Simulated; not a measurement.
Records of electronic-structure calculations.

## InGaP2 (invented, alpha-NaFeO2 type): relaxation and first checks

Symmetry: R-3m, No. 166, trigonal system. Conventional cell: a = 3.699 Å, b = 3.699 Å, c = 18.158 Å, α = 90.00°, β = 90.00°, γ = 120.00°. Ga has 6 P at 2.54 Å nearest. Nearest to In lie 6 P at 2.70 Å. Nearest to P lie 3 Ga at 2.54 Å and 3 In at 2.70 Å. Farther neighbours are not listed.

```xyz
4
Lattice="1.8496 1.0679 6.0527 -1.8496 1.0679 6.0527 0.0000 -2.1357 6.0527" Properties=species:S:1:pos:R:3 pbc="T T T"
Ga    1.8496    1.0679    6.0527
In    0.0000    0.0000    9.0791
P     0.0000    0.0000    4.6805
P     0.0000    0.0000   13.4776
```

```yaml
method: DFT LDA, scalar-relativistic, plane waves, PAW
program: unnamed code
settings_of_one_run: cutoff 420 eV, 15×15×15 k-mesh, Gaussian occupations, smearing width 0.1 eV
cost: 4 runs, 1.8 min in all on 2 threads of Intel Xeon Platinum 8488C (Sapphire Rapids), shared host (the runs of this entry)
notes: The structure was built from a prototype and need not be the compound’s stable phase. The structure was built on a prototype and is not known to exist; its stability against other structures was not tested.
volume_per_atom: 17.9 Å³
gap_on_the_k_mesh_of_the_ground_state: 0 eV
```

No gap separates filled and empty bands on the k-mesh, so the crystal is a metal or semimetal at this level and has no band edges to analyse. Spin–orbit coupling is left out, which can shift and split bands of the heavier elements.

## SiGeBi2 (invented, alpha-NaFeO2 type): runs on the way to band edges

It takes space group R-3m (No. 166, trigonal). The conventional cell has a = 4.178 Å, b = 4.178 Å, c = 20.874 Å, α = 90.00°, β = 90.00°, γ = 120.00°. Ge has 6 Bi at 3.02 Å nearest. Nearest to Si lie 6 Bi at 2.93 Å. Bi has 3 Si at 2.93 Å and 3 Ge at 3.02 Å nearest. Farther neighbours are not listed.

```yaml
method: DFT PBE, scalar-relativistic, plane waves, PAW
program: unnamed code
settings_of_one_run: cutoff 420 eV, 12×12×12 k-mesh, Gaussian occupations, smearing width 0.1 eV
cost: 4 runs, 68 s in all on 2 threads of Intel Xeon Platinum 8488C (Sapphire Rapids), shared host (the runs of this entry)
notes: The structure was built from a prototype and need not be the compound’s stable phase. The structure was built on a prototype and is not known to exist; its stability against other structures was not tested.
volume_per_atom: 26.3 Å³
gap_on_the_k_mesh_of_the_ground_state: 0 eV
```

No gap separates filled and empty bands on the k-mesh, so the crystal is a metal or semimetal at this level and has no band edges to analyse. Spin–orbit coupling is left out, which can shift and split bands of the heavier elements.

[Launcher and loader lines and one remark on files are left out of these logs.]

[Logs are printed without paths, hosts, clocks, repeated set-up lines and the standing remarks that a program may print on its own settings, such as how far it seeks lower states.]

[Hosts, paths, dates, database ids (printed as entryN), source tags and the programs' standing remarks are cut or masked in the printed files.]
